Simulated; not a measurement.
# Cl on W(100): change of the work function, part 2 of 2

Wanted: Δφ(θ) for Cl/W(100), starting from the hollow site.

Plane-wave DFT, PBE, built-in PAW.

So far, work function, upper face (eV): step 2 (the clean slab) 4.14; step 3 (46 atoms, coverage 0.111 ML, cell 3x3) 4.14; step 4 (21 atoms, coverage 0.25 ML, cell 2x2) 4.18.

## Step 5: The covered slab, k-mesh 6×6×1, coverage 0.5 ML

System of this step: W10Cl (Cl/W(100)). The cell holds 22 atoms: 20 W and 2 Cl. Cell: a = 6.320 Å, b = 6.320 Å, c = 25.784 Å, α = 90.0°, β = 90.0°, γ = 90.0°. Vacuum lies along c.

File input.yaml:

```yaml
crystal:
  lattice:
    - [6.32, 0.0, 0.0]
    - [0.0, 6.32, 0.0]
    - [0.0, 0.0, 25.7838026031]
  atoms:
    - { symbol: W, position: [0.0, 0.0, 0.349056349] }
    - { symbol: W, position: [0.25, 0.25, 0.4103351302] }
    - { symbol: W, position: [0.0, 0.0, 0.4715816652] }
    - { symbol: W, position: [0.25, 0.25, 0.5353665687] }
    - { symbol: W, position: [0.0, 0.0, 0.5908440487] }
    - { symbol: W, position: [0.0, 0.5, 0.349056349] }
    - { symbol: W, position: [0.25, 0.75, 0.4103351302] }
    - { symbol: W, position: [0.0, 0.5, 0.4715816652] }
    - { symbol: W, position: [0.25, 0.75, 0.5353665687] }
    - { symbol: W, position: [0.0, 0.5, 0.5908440487] }
    - { symbol: W, position: [0.5, 0.0, 0.349056349] }
    - { symbol: W, position: [0.75, 0.25, 0.4103351302] }
    - { symbol: W, position: [0.5, 0.0, 0.4715816652] }
    - { symbol: W, position: [0.75, 0.25, 0.5353665687] }
    - { symbol: W, position: [0.5, 0.0, 0.5908440487] }
    - { symbol: W, position: [0.5, 0.5, 0.349056349] }
    - { symbol: W, position: [0.75, 0.75, 0.4103351302] }
    - { symbol: W, position: [0.5, 0.5, 0.4715816652] }
    - { symbol: W, position: [0.75, 0.75, 0.5353665687] }
    - { symbol: W, position: [0.5, 0.5, 0.5908440487] }
    - { symbol: Cl, position: [0.25, 0.25, 0.650943651] }
    - { symbol: Cl, position: [0.75, 0.75, 0.650943651] }
kpoints:
  mp_grid: { grid: [6, 6, 1] }
hamiltonian:
  xc: pbe
scf:
  occupations: { method: fermi_dirac, width: 0.1 }
  convergence: { dr2_threshold: 1.0e-08 }
efield:
  axis: 3
  dipole_correction: true
  ramp_position: 0.97
  ramp_width: 0.06
relax:
  f_tol: 0.02
  max_steps: 60
  constraints: [{ sites: [0, 1, 5, 6, 10, 11, 15, 16] }]
output:
  dos: { projected: true, e_range: [-8, 4] }
  write_potential: true
  write_density: true
  volumetric_format: npy
  elf: true
```

Command:

```console
dft run input.yaml --threads 4 --pin off --max-ram 16384MiB --backend cpu --events-out ev --progress --plain --runs-dir out
```

It took 5.6 min on 4 threads of Arm Neoverse V1, shared host; peak memory 4.3 GiB.

Step by step:

```
step  energy less that of the first step (eV)  largest force component (eV/Å)
   1                                   0.0000                          1.5660
   2                                  -0.3552                          1.2229
   3                                  -0.4731                          0.1845
   4                                  -0.4787                          0.1215
   5                                  -0.4825                          0.0072
```

Forces are held to the 16 operations that the run works with; a distortion that breaks them can't arise in this run.

The atoms that moved most (Å):

```
atom     dx     dy      dz  length
Cl21  0.000  0.000   0.279   0.279
Cl22  0.000  0.000   0.279   0.279
  W4  0.000  0.000  -0.053   0.053
 W19  0.000  0.000  -0.053   0.053
 W20  0.000  0.000   0.037   0.037
  W5  0.000  0.000   0.037   0.037
 W15  0.000  0.000   0.037   0.037
 W10  0.000  0.000   0.037   0.037
```

Final coordinates:

```
W Cl
1.0
     6.32000    0.00000    0.00000
     0.00000    6.32000    0.00000
     0.00000    0.00000   25.78380
W Cl
20 2
Direct
  0.00000 0.00000 0.34906
  0.25000 0.25000 0.41034
  0.00000 0.00000 0.47166
  0.25000 0.25000 0.53330
  0.00000 0.00000 0.59228
  0.00000 0.50000 0.34906
  0.25000 0.75000 0.41034
  0.00000 0.50000 0.47166
  0.25000 0.75000 0.53524
  0.00000 0.50000 0.59228
  0.50000 0.00000 0.34906
  0.75000 0.25000 0.41034
  0.50000 0.00000 0.47166
  0.75000 0.25000 0.53524
  0.50000 0.00000 0.59228
  0.50000 0.50000 0.34906
  0.75000 0.75000 0.41034
  0.50000 0.50000 0.47166
  0.75000 0.75000 0.53330
  0.50000 0.50000 0.59228
  0.25000 0.25000 0.66178
  0.75000 0.75000 0.66178
```

The density of states has structure finer than the step of the table below, so its rows give means over 0.5 eV, whole bins alone (the curve runs from -8 to 1.98 eV). Peaks (eV: height): -3.55: 44.3, -3.10: 47.4, -3.04: 48.2, -2.98: 46.7, -0.93: 37.8, 1.50: 40.1, 1.92: 45.8.

Table of density of states by energy, zero at the Fermi level; means over each step:

```
energy (eV)  density of states (states/eV a cell)
       -7.5                                  1.42
       -7.0                                  3.02
       -6.5                                  4.56
       -6.0                                  9.68
       -5.5                                  17.9
       -5.0                                  21.6
       -4.5                                  12.1
       -4.0                                  20.2
       -3.5                                  20.0
       -3.0                                  28.1
       -2.5                                  27.6
       -2.0                                  23.0
       -1.5                                  21.3
       -1.0                                  16.9
       -0.5                                  22.9
        0.0                                  18.7
        0.5                                  17.7
        1.0                                  18.7
        1.5                                  28.4
```

The relaxation took 5 steps and lowered the energy by 0.48 eV; the largest force on the free atoms ends at 0.0072 eV/Å.

The covered face has 4.48 eV, +0.34 eV against the clean one; the bare back face has moved by +0.01 eV, a measure of how thin the slab is.

## Step 6: The covered slab, k-mesh 12×12×1, coverage 1 ML

System of this step: W5Cl (Cl/W(100)). The cell holds 6 atoms: 5 W and 1 Cl. Cell: a = 3.160 Å, b = 3.160 Å, c = 25.784 Å, α = 90.0°, β = 90.0°, γ = 90.0°. Vacuum lies along c.

input.yaml, the sections that differ from step 5:

```yaml
crystal:
  lattice:
    - [3.16, 0.0, 0.0]
    - [0.0, 3.16, 0.0]
    - [0.0, 0.0, 25.7838026031]
  atoms:
    - { symbol: W, position: [0.0, 0.0, 0.349056349] }
    - { symbol: W, position: [0.5, 0.5, 0.4103351302] }
    - { symbol: W, position: [0.0, 0.0, 0.4715816652] }
    - { symbol: W, position: [0.5, 0.5, 0.5353665687] }
    - { symbol: W, position: [0.0, 0.0, 0.5908440487] }
    - { symbol: Cl, position: [0.5, 0.5, 0.650943651] }
kpoints:
  mp_grid: { grid: [12, 12, 1] }
relax:
  f_tol: 0.02
  max_steps: 60
  constraints: [{ sites: [0, 1] }]
output:
  write_potential: true
  write_density: true
  volumetric_format: npy
# hamiltonian, scf, efield: as in step 5
```

Run time: 41 s. Hardware: 4 threads; peak memory 0.69 GiB; 2.7 min of CPU time.

Step by step:

```
step  energy less that of the first step (eV)  largest force component (eV/Å)
   1                                   0.0000                          2.1743
   2                                  -0.2814                          1.2766
   3                                  -0.3490                          0.2044
   4                                  -0.3563                          0.0349
   5                                  -0.3564                          0.0009
```

The run keeps the 8 symmetry operations that it works with, so distortions that break them were not tested.

The atoms that moved most (Å):

```
atom     dx     dy      dz  length
 Cl6  0.000  0.000   0.328   0.328
  W5  0.000  0.000   0.093   0.093
  W4  0.000  0.000  -0.057   0.057
  W3  0.000  0.000   0.014   0.014
```

Final coordinates:

```
W Cl
1.0
     3.16000    0.00000    0.00000
     0.00000    3.16000    0.00000
     0.00000    0.00000   25.78380
W Cl
5 1
Direct
  0.00000 0.00000 0.34906
  0.50000 0.50000 0.41034
  0.00000 0.00000 0.47213
  0.50000 0.50000 0.53316
  0.00000 0.00000 0.59444
  0.50000 0.50000 0.66367
```

The relaxation took 5 steps and lowered the energy by 0.36 eV; the largest force on the free atoms ends at 9.0e-4 eV/Å.

The covered face has 5.31 eV, +1.17 eV against the clean one; the bare back face has moved by -0.01 eV, a measure of how thin the slab is.

## Step 7: Work function against coverage

This step: plane-wave DFT, PBE, built-in PAW; work function against coverage.

The runs are now put side by side.

This step gave:

| Item | Value |
| --- | --- |
| work function of the clean face | 4.140 eV |
| largest change of the work function | 1.171 eV |

Work function of the covered face against coverage:

```
coverage (adsorbates/nm²)  work function of the covered face (eV)
                     0.00                                    4.14
                     1.11                                    4.14
                     2.50                                    4.18
                     5.01                                    4.48
                    10.01                                    5.31
```

The dipole per adsorbate comes from the change of the cell's dipole. Coverage, by row:

```
coverage (1/nm²)  coverage (ML)  work function (eV)  change (eV)  dipole per adsorbate, positive end outwards (debye)  mean height of the added atoms over the highest substrate atom (Å)
           1.113         0.1111               4.143     0.002523                                               -0.024                                                                1.66
           2.504           0.25               4.184      0.04399                                               -0.064                                                                1.79
           5.007            0.5               4.484       0.3439                                               -0.179                                                               1.792
           10.01              1               5.311        1.171                                               -0.314                                                               1.785
```

## Step 8: Results

| Quantity | Value |
| --- | --- |
| work function of the clean face | 4.14 eV |
| work function at 0.11 ML | 4.14 eV |
| work function at 0.25 ML | 4.18 eV |
| work function at 0.5 ML | 4.48 eV |
| work function at 1 ML | 5.31 eV |
| dipole per adsorbate at 0.11 ML, positive end outwards | -0.02 D |

In words: At the lowest coverage Cl changes the work function of W(100) by under 0.15 eV, within the error of so thin a slab; the largest change, +1.17 eV, comes at higher coverage. The slab has 5 layers, at the tabulated experimental lattice constant, one starting site was run, and quantum-size effects of a slab this thin can reach one or two tenths of an eV.

[Logs are printed without paths, hosts, clocks, repeated set-up lines and the standing remarks that a program may print on its own settings, such as how far it seeks lower states.]

[Hosts, paths, dates, database ids (printed as entryN), source tags and the programs' standing remarks are cut or masked in the printed files.]

[Maps of the electrostatic potential energy from the program leave out the sawtooth potential of an applied field or a dipole correction, so their vacuum need not be flat; planar profiles and work functions include it.]
